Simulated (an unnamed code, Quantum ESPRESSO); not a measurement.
# Pd: work function by face, part 5 of 6

Wanted: work functions of Pd face by face, under two functionals.

Quantum ESPRESSO 7.5; plane-wave DFT, PBE, GBRV ultrasoft pseudopotentials; geometry and cross-check by the unnamed code with PAW datasets.

So far. Step 11 (Potential by pp.x of (100)): On (100) the work function under PBEsol lies +0.12 eV from PBE's. Step 12 (Relaxation with the unnamed code of (110)): The relaxation lowers the energy by 7 meV an atom. Held were the atoms numbered 3, 4 and 5; the forces quoted are those on the free ones.

## (13) Ground state of (110), PBE

Level of this step: plane-wave DFT, PBE, GBRV ultrasoft pseudopotentials (Quantum ESPRESSO 7.5).

The input, 110.pbe.in:

```
&control
  prefix = '110.pbe'
  outdir = './out'
  pseudo_dir = './pseudo'
  calculation = 'scf'
  tprnfor = .true.
/
&system
  ibrav = 0
  nat = 7
  ntyp = 1
  ecutwfc = 40
  ecutrho = 200
  occupations = 'smearing'
  smearing = 'mv'
  degauss = 0.02
/
&electrons
  conv_thr = 1e-07
  mixing_beta = 0.4
  electron_maxstep = 120
  mixing_mode = 'local-TF'
/
ATOMIC_SPECIES
  Pd  106.4200  pd_pbe_v1.4.uspp.F.UPF
CELL_PARAMETERS angstrom
  3.89000000000000 0.00000000000000 0.00000000000000
  0.00000000000000 2.75064537880000 0.00000000000000
  0.00000000000000 0.00000000000000 24.25193613640000
ATOMIC_POSITIONS crystal
  Pd  0.000000000000 0.000000000000 0.329043530321
  Pd  0.500000000000 0.500000000000 0.382863098598
  Pd  0.000000000000 0.000000000000 0.443290190000
  Pd  0.500000000000 0.500000000000 0.500000000000
  Pd  0.000000000000 0.000000000000 0.556709810000
  Pd  0.500000000000 0.500000000000 0.617136899493
  Pd  0.000000000000 0.000000000000 0.670956496094
K_POINTS automatic
  8 12 1 0 0 0
```

Run with:

```bash
OMP_NUM_THREADS=1 mpirun -n 4 pw.x -nk 4 -in 110.pbe.in > 110.pbe.out
```

What it wrote:

```text
[banner, memory and clock lines left out]
Program PWSCF v.7.5 starts

          URL

     Message from routine setup:
     using ibrav=0 with symmetry is DISCOURAGED, use correct ibrav instead

     G-vector sticks info

     bravais-lattice index     =            0
     lattice parameter (alat)  =       7.3510  a.u.
     unit-cell volume          =    1751.1656 (a.u.)^3
     number of atoms/cell      =            7
     number of atomic types    =            1
     number of electrons       =       112.00
     number of Kohn-Sham states=           67
     kinetic-energy cutoff     =      40.0000  Ry
     charge density cutoff     =     200.0000  Ry
     scf convergence threshold =      1.0E-07
     mixing beta               =       0.4000
     number of iterations used =            8  local-TF  mixing
     Exchange-correlation=  SLA  PW   PBX  PBC
                           (   1   4   3   4   0   0   0)

     celldm(1)=   7.351035  celldm(2)=   0.000000  celldm(3)=   0.000000
     celldm(4)=   0.000000  celldm(5)=   0.000000  celldm(6)=   0.000000

     crystal axes: (cart. coord. in units of alat)
               a(1) = (   1.000000   0.000000   0.000000 )
               a(2) = (   0.000000   0.707107   0.000000 )
               a(3) = (   0.000000   0.000000   6.234431 )

     reciprocal axes: (cart. coord. in units 2 pi/alat)
               b(1) = (  1.000000  0.000000  0.000000 )
               b(2) = (  0.000000  1.414214  0.000000 )
               b(3) = (  0.000000  0.000000  0.160400 )

     PseudoPot. # 1 for Pd read from file:
     ./pseudo/pd_pbe_v1.4.uspp.F.UPF
     Pseudo is Ultrasoft + core correction, Zval = 16.0
     Generated by new atomic code, or converted to UPF format
     Using radial grid of  887 points,  6 beta functions with:
                l(1) =   0
                l(2) =   0
                l(3) =   1
                l(4) =   1
                l(5) =   2
                l(6) =   2
     Q(r) pseudized with  8 coefficients,  rinner =    1.130   1.130   1.130
                                                       1.130   1.130

     atomic species   valence    mass     pseudopotential
     Pd               16.00   106.42000     Pd( 1.00)

      8 Sym. Ops., with inversion, found

   Cartesian axes

     site n.     atom                  positions (alat units)
         1        Pd     tau(   1) = (   0.0000000   0.0000000   2.0513991  )
         2        Pd     tau(   2) = (   0.5000000   0.3535534   2.3869335  )
         3        Pd     tau(   3) = (   0.0000000   0.0000000   2.7636621  )
         4        Pd     tau(   4) = (   0.5000000   0.3535534   3.1172154  )
         5        Pd     tau(   5) = (   0.0000000   0.0000000   3.4707688  )
         6        Pd     tau(   6) = (   0.5000000   0.3535534   3.8474973  )
         7        Pd     tau(   7) = (   0.0000000   0.0000000   4.1830319  )

     number of k points=    35  Marzari-Vanderbilt smearing, width (Ry)=  0.0200
                       cart. coord. in units 2pi/alat
        k(    1) = (   0.0000000   0.0000000   0.0000000), wk =   0.0208333
        k(    2) = (   0.0000000   0.1178511   0.0000000), wk =   0.0416667
        k(    3) = (   0.0000000   0.2357023   0.0000000), wk =   0.0416667
        k(    4) = (   0.0000000   0.3535534   0.0000000), wk =   0.0416667
        k(    5) = (   0.0000000   0.4714045   0.0000000), wk =   0.0416667
        k(    6) = (   0.0000000   0.5892557   0.0000000), wk =   0.0416667
        k(    7) = (   0.0000000  -0.7071068   0.0000000), wk =   0.0208333
        k(    8) = (   0.1250000   0.0000000   0.0000000), wk =   0.0416667
        k(    9) = (   0.1250000   0.1178511   0.0000000), wk =   0.0833333
        k(   10) = (   0.1250000   0.2357023   0.0000000), wk =   0.0833333
        k(   11) = (   0.1250000   0.3535534   0.0000000), wk =   0.0833333
        k(   12) = (   0.1250000   0.4714045   0.0000000), wk =   0.0833333
        k(   13) = (   0.1250000   0.5892557   0.0000000), wk =   0.0833333
        k(   14) = (   0.1250000  -0.7071068   0.0000000), wk =   0.0416667
        k(   15) = (   0.2500000   0.0000000   0.0000000), wk =   0.0416667
        k(   16) = (   0.2500000   0.1178511   0.0000000), wk =   0.0833333
        k(   17) = (   0.2500000   0.2357023   0.0000000), wk =   0.0833333
        k(   18) = (   0.2500000   0.3535534   0.0000000), wk =   0.0833333
        k(   19) = (   0.2500000   0.4714045   0.0000000), wk =   0.0833333
        k(   20) = (   0.2500000   0.5892557   0.0000000), wk =   0.0833333
        k(   21) = (   0.2500000  -0.7071068   0.0000000), wk =   0.0416667
        k(   22) = (   0.3750000   0.0000000   0.0000000), wk =   0.0416667
        k(   23) = (   0.3750000   0.1178511   0.0000000), wk =   0.0833333
        k(   24) = (   0.3750000   0.2357023   0.0000000), wk =   0.0833333
        k(   25) = (   0.3750000   0.3535534   0.0000000), wk =   0.0833333
        k(   26) = (   0.3750000   0.4714045   0.0000000), wk =   0.0833333
        k(   27) = (   0.3750000   0.5892557   0.0000000), wk =   0.0833333
        k(   28) = (   0.3750000  -0.7071068   0.0000000), wk =   0.0416667
        k(   29) = (  -0.5000000   0.0000000   0.0000000), wk =   0.0208333
        k(   30) = (  -0.5000000   0.1178511   0.0000000), wk =   0.0416667
        k(   31) = (  -0.5000000   0.2357023   0.0000000), wk =   0.0416667
        k(   32) = (  -0.5000000   0.3535534   0.0000000), wk =   0.0416667
        k(   33) = (  -0.5000000   0.4714045   0.0000000), wk =   0.0416667
        k(   34) = (  -0.5000000   0.5892557   0.0000000), wk =   0.0416667
        k(   35) = (  -0.5000000  -0.7071068   0.0000000), wk =   0.0208333

     Dense  grid:    83753 G-vectors     FFT dimensions: (  36,  24, 216)

     Smooth grid:    59893 G-vectors     FFT dimensions: (  30,  24, 192)

     Initial potential from superposition of free atoms

     starting charge     108.5000, renormalised to     112.0000

     negative rho (up, down):  5.536E-01 0.000E+00
     Starting wfcs are   84 randomized atomic wfcs

     Self-consistent Calculation

     iteration #  1     ecut=    40.00 Ry     beta= 0.40
     Davidson diagonalization with overlap
     ethr =  1.00E-02,  avg # of iterations =  7.3

     negative rho (up, down):  5.657E-01 0.000E+00

     total energy              =   -1390.30093605 Ry
     estimated scf accuracy    <      25.66320666 Ry

     iteration #  2     ecut=    40.00 Ry     beta= 0.40
     Davidson diagonalization with overlap
     ethr =  1.00E-02,  avg # of iterations =  1.1

[...]
0.4175   0.5160   0.7470   0.7694   1.0205   1.1240   1.2969   1.4225
     1.4972   1.5503   1.6056   1.8479   1.9074   2.0663   2.1366   2.1520
     2.2660   2.4395   2.6628   2.9418   3.1468   3.2121   3.3278   3.3947
     3.5353   3.7582   3.7871   3.8735   3.9676   4.1038   4.2515   4.3123
     4.5277   5.8589   7.1876   7.5189   8.4005   9.2000   9.9005  10.7887
    11.4556  12.4387  12.6466

          k = 0.3750 0.5893 0.0000 (  7452 PWs)   bands (ev):

   -45.5541 -45.5222 -45.5049 -45.4653 -45.4491 -45.3891 -45.3524 -45.3167
   -45.3074 -45.2944 -45.2760 -45.2380 -45.2117 -45.1465 -45.1133 -44.9715
   -44.9713 -44.7273 -44.7273 -44.5943 -44.5938  -0.3536  -0.1580   0.2302
     0.2311   0.3331   0.4755   0.5605   0.9366   1.0917   1.1586   1.2511
     1.5097   1.5680   1.7673   1.8371   1.9637   2.1037   2.1870   2.2295
     2.5287   2.6611   2.7512   2.9512   3.3847   3.4832   3.5824   3.6174
     3.9303   3.9329   4.2670   4.3581   4.3583   4.3978   4.4153   4.5069
     5.2998   6.8755   7.5740   8.5249   9.0121  10.2724  10.7479  11.8746
    12.1498  12.1966  12.7073

          k = 0.3750-0.7071 0.0000 (  7464 PWs)   bands (ev):

   -45.5667 -45.5355 -45.5188 -45.4654 -45.4596 -45.3954 -45.3409 -45.3132
   -45.3126 -45.3040 -45.2716 -45.2433 -45.2178 -45.1457 -45.1118 -44.9828
   -44.9824 -44.7268 -44.7268 -44.5936 -44.5931  -0.3755  -0.2663   0.1546
     0.1818   0.2668   0.3742   0.4757   0.8904   1.0870   1.0991   1.1311
     1.4617   1.6102   1.8064   1.8632   1.9239   2.2327   2.2373   2.2503
     2.6146   2.6634   2.8852   2.9283   3.4466   3.5313   3.5473   3.6784
     3.9706   4.2417   4.2996   4.4871   4.5324   4.5484   4.5825   4.6521
     6.6049   6.7636   8.1366   8.3845   9.8967  10.1848  11.2645  11.9926
    12.2003  12.3241  12.3405

          k =-0.5000 0.0000 0.0000 (  7506 PWs)   bands (ev):

   -45.5492 -45.4652 -45.4209 -45.4110 -45.3293 -45.2903 -45.2812 -45.2630
   -45.2291 -45.2222 -45.1903 -45.1897 -45.1689 -45.1635 -45.1373 -44.7956
   -44.7956 -44.7394 -44.7392 -44.6032 -44.6029  -0.5871  -0.5009  -0.2883
    -0.1816  -0.1163   0.3735   0.5329   0.7371   0.9042   1.5961   1.6361
     1.6830   1.6952   1.8132   1.8822   1.9321   2.1096   2.1288   2.2855
     2.3978   2.4006   2.7242   3.0042   3.0521   3.0718   3.2336   3.2589
     3.7117   3.8832   4.0531   4.1570   4.1926   4.2017   4.3868   4.4091
     4.4596   4.5033   4.5746   4.7058   5.0139   5.4575   5.9020   7.4812
     7.6579  11.0362  11.2457

          k =-0.5000 0.1179 0.0000 (  7504 PWs)   bands (ev):

   -45.5439 -45.4603 -45.4182 -45.4144 -45.3503 -45.2997 -45.2857 -45.2594
   -45.2326 -45.2288 -45.2094 -45.2067 -45.1662 -45.1591 -45.1363 -44.8091
   -44.8091 -44.7381 -44.7379 -44.6026 -44.6023  -0.4521  -0.3599  -0.1335
    -0.0185   0.0593   0.4628   0.7139   0.8076   0.8751   1.5718   1.6337
     1.6547   1.6681   1.7384   1.8975   1.9600   2.0013   2.0189   2.0972
     2.4686   2.4919   2.5717   2.8736   2.9769   3.1098   3.1311   3.2931
     3.5353   3.6636   3.9216   3.9464   4.0089   4.0204   4.0505   4.2759
     4.3461   4.3531   4.9036   5.1305   5.6555   6.0286   6.6273   7.7002
     7.9548  11.1508  11.6504

          k =-0.5000 0.2357 0.0000 (  7460 PWs)   bands (ev):

   -45.5293 -45.4474 -45.4283 -45.4129 -45.3977 -45.3382 -45.2823 -45.2602
   -45.2577 -45.2517 -45.2451 -45.2295 -45.1689 -45.1530 -45.1323 -44.8454
   -44.8454 -44.7348 -44.7346 -44.6009 -44.6006  -0.0906   0.0188   0.1370
     0.3901   0.4186   0.6394   0.9217   1.1712   1.2059   1.3084   1.3683
     1.4385   1.6462   1.7223   1.7268   1.9626   1.9889   2.0039   2.2008
     2.3860   2.4249   2.4755   2.5902   2.6675   3.0295   3.0842   3.0922
     3.1382   3.1936   3.3027   3.7406   3.8575   3.8999   4.0147   4.2468
     4.6359   4.7500   5.5013   5.7900   6.4952   6.9463   7.8555   8.2559
     8.7665  11.4822  12.0659

          k =-0.5000 0.3536 0.0000 (  7450 PWs)   bands (ev):

   -45.5100 -45.4582 -45.4538 -45.4330 -45.4247 -45.3668 -45.3094 -45.2998
   -45.2852 -45.2670 -45.2641 -45.2316 -45.1798 -45.1486 -45.1251 -44.8934
   -44.8934 -44.7310 -44.7308 -44.5986 -44.5983   0.0365   0.2253   0.3828
     0.5002   0.8633   0.9409   0.9812   1.1752   1.2085   1.3482   1.5451
     1.5574   1.6114   1.6622   1.7362   1.7765   1.9361   2.0021   2.1339
     2.3316   2.3803   2.5902   2.6380   2.7135   2.7872   2.7947   2.8480
     3.0321   3.3367   3.4123   3.7359   3.8784   3.8937   3.9959   4.2233
     5.1176   5.2897   6.1227   6.4905   7.3068   7.9117   8.9972   9.2056
     9.9274  12.0048  12.7582

          k =-0.5000 0.4714 0.0000 (  7450 PWs)   bands (ev):

   -45.5229 -45.4977 -45.4721 -45.4674 -45.4335 -45.3647 -45.3608 -45.3270
   -45.2956 -45.2792 -45.2670 -45.2335 -45.1967 -45.1460 -45.1171 -44.9391
   -44.9391 -44.7277 -44.7277 -44.5965 -44.5961  -0.2006  -0.0610   0.5293
     0.6930   0.6973   0.7944   0.9600   1.0270   1.2210   1.3413   1.4457
     1.4658   1.4931   1.6739   1.8410   1.8926   1.9109   1.9605   2.1224
     2.3755   2.4755   2.6526   2.7749   3.1124   3.1191   3.2266   3.3559
     3.4242   3.6735   3.7579   3.8764   3.9712   4.0061   4.0859   4.2767
     5.6347   5.8288   6.8411   7.2453   8.2127   8.9223   9.8849  10.6156
    11.2761  12.7264  13.4617

          k =-0.5000 0.5893 0.0000 (  7448 PWs)   bands (ev):

   -45.5599 -45.5302 -45.5042 -45.4535 -45.4524 -45.4050 -45.3465 -45.3222
   -45.3091 -45.2938 -45.2642 -45.2346 -45.2148 -45.1448 -45.1111 -44.9708
   -44.9708 -44.7257 -44.7257 -44.5949 -44.5945  -0.3875  -0.2716   0.3087
     0.4773   0.4847   0.7094   0.9080   0.9850   1.0831   1.3760   1.4212
     1.4258   1.4743   1.5579   1.5739   1.8404   1.9331   2.1252   2.1451
     2.5280   2.6351   2.8224   2.9642   3.2598   3.3544   3.3951   3.7608
     4.0282   4.1219   4.1894   4.2485   4.2873   4.3094   4.4057   4.5031
     6.1539   6.3368   7.7347   8.0797   9.3788  10.0344  11.0157  11.9998
    12.5123  12.6588  12.6930

          k =-0.5000-0.7071 0.0000 (  7428 PWs)   bands (ev):

   -45.5742 -45.5426 -45.5179 -45.4625 -45.4446 -45.4196 -45.3381 -45.3158
   -45.3147 -45.3024 -45.2625 -45.2350 -45.2240 -45.1445 -45.1088 -44.9819
   -44.9819 -44.7250 -44.7250 -44.5944 -44.5939  -0.4561  -0.3469   0.2283
     0.3971   0.4086   0.6201   0.8028   1.0103   1.0211   1.2553   1.3911
     1.4387   1.5215   1.5421   1.5824   1.8230   1.9184   2.1409   2.2743
     2.6206   2.6290   2.7988   3.0985   3.2448   3.3887   3.3929   3.8451
     4.0539   4.3807   4.4610   4.4681   4.4981   4.5509   4.5992   4.6503
     6.4513   6.6099   8.3354   8.5958  10.4164  10.8644  11.8252  11.8808
    11.8927  12.0014  12.1163

     the Fermi energy is     4.4894 ev

!    total energy              =   -1390.75264307 Ry
     estimated scf accuracy    <          6.2E-09 Ry
     smearing contrib. (-TS)   =       0.00206972 Ry
     internal energy E=F+TS    =   -1390.75471279 Ry

     The total energy is F=E-TS. E is the sum of the following terms:
     one-electron contribution =  -11649.89396039 Ry
     hartree contribution      =    5864.10023231 Ry
     xc contribution           =    -219.34745034 Ry
     ewald contribution        =    4614.38646563 Ry

     convergence has been achieved in  15 iterations

     negative rho (up, down):  5.574E-01 0.000E+00

     Forces acting on atoms (cartesian axes, Ry/au):

     atom    1 type  1   force =     0.00000000    0.00000000   -0.00014084
     atom    2 type  1   force =     0.00000000    0.00000000   -0.00049700
     atom    3 type  1   force =     0.00000000    0.00000000   -0.01175841
     atom    4 type  1   force =     0.00000000    0.00000000    0.00000000
     atom    5 type  1   force =     0.00000000    0.00000000    0.01175841
     atom    6 type  1   force =     0.00000000    0.00000000    0.00049700
     atom    7 type  1   force =     0.00000000    0.00000000    0.00014084

     Total force =     0.016645     Total SCF correction =     0.000112

     XML data file, charge density, pseudopotentials, collected wavefunctions

```

Numbers from this step:

| Item | Value |
| --- | --- |
| free energy | -18922.1537 eV |
| Fermi energy | 4.489 eV |

## (14) Electrostatic potential of (110)

The input, 110.pbe.pot.in:

```
&inputpp
  prefix = '110.pbe'
  outdir = './out'
  filplot = '110.pbe.pot.dat'
  plot_num = 11
/
```

Run with:

```bash
OMP_NUM_THREADS=1 mpirun -n 4 pp.x -in 110.pbe.pot.in > 110.pbe.pot.out
```

What it wrote:

```text
[banner, memory and clock lines left out]
Program POST-PROC v.7.5 starts

          URL

     ./out/110.pbe.save/

     IMPORTANT: XC functional enforced from input :
     Exchange-correlation= PBE
                           (   1   4   3   4   0   0   0)
     Any further DFT definition will be discarded
     Please, verify this is what you really want

     negative rho (up, down):  5.574E-01 0.000E+00

     Calling punch_plot, plot_num =  11
     Writing data to file  110.pbe.pot.dat
     Message from routine chdens:
     namelist plot not found or invalid, exiting
```

This step gave:

* work function of the upper face: 4.904 eV
* slope of the potential above: 1.34e-4 eV/Å
* upper vacuum line continued to the top atoms, over the Fermi level: 4.903 eV
* work function of the lower face: 4.904 eV
* slope of the potential below: -8.64e-5 eV/Å
* lower vacuum line continued to the bottom atoms, over the Fermi level: 4.904 eV

Electrostatic potential energy of an electron; zero at the Fermi level. Table of potential energy, planar mean by z:

```csv
z (Å),"potential energy, planar mean (eV)"
0.0,4.90
0.5,4.90
1.0,4.90
1.5,4.90
2.0,4.90
2.5,4.90
3.0,4.90
3.5,4.90
4.0,4.90
4.5,4.90
5.0,4.89
5.5,4.86
6.0,4.74
6.5,4.31
7.0,2.41
7.5,-2.73
8.0,-6.00
8.5,-6.08
9.0,-6.16
9.5,-5.86
10.0,-4.70
10.5,-5.70
11.0,-6.01
11.5,-5.74
12.0,-6.36
12.5,-5.84
13.0,-5.72
13.5,-6.31
14.0,-4.91
14.5,-5.00
15.0,-6.36
15.5,-6.16
16.0,-5.98
16.5,-4.90
17.0,-0.0565
17.5,3.71
18.0,4.59
18.5,4.82
19.0,4.88
19.5,4.90
20.0,4.90
20.5,4.90
21.0,4.90
21.5,4.90
22.0,4.90
22.5,4.90
23.0,4.90
23.5,4.90
24.0,4.90
```

[end of part 5 of 6]

[Logs are printed without paths, hosts, clocks, repeated set-up lines and the standing remarks that a program may print on its own settings, such as how far it seeks lower states.]

[Hosts, paths, dates, database ids (printed as entryN), source tags and the programs' standing remarks are cut or masked in the printed files.]

[Maps of the electrostatic potential energy from the unnamed code leave out the sawtooth potential of an applied field or a dipole correction, so their vacuum need not be flat; planar profiles and work functions include it.]
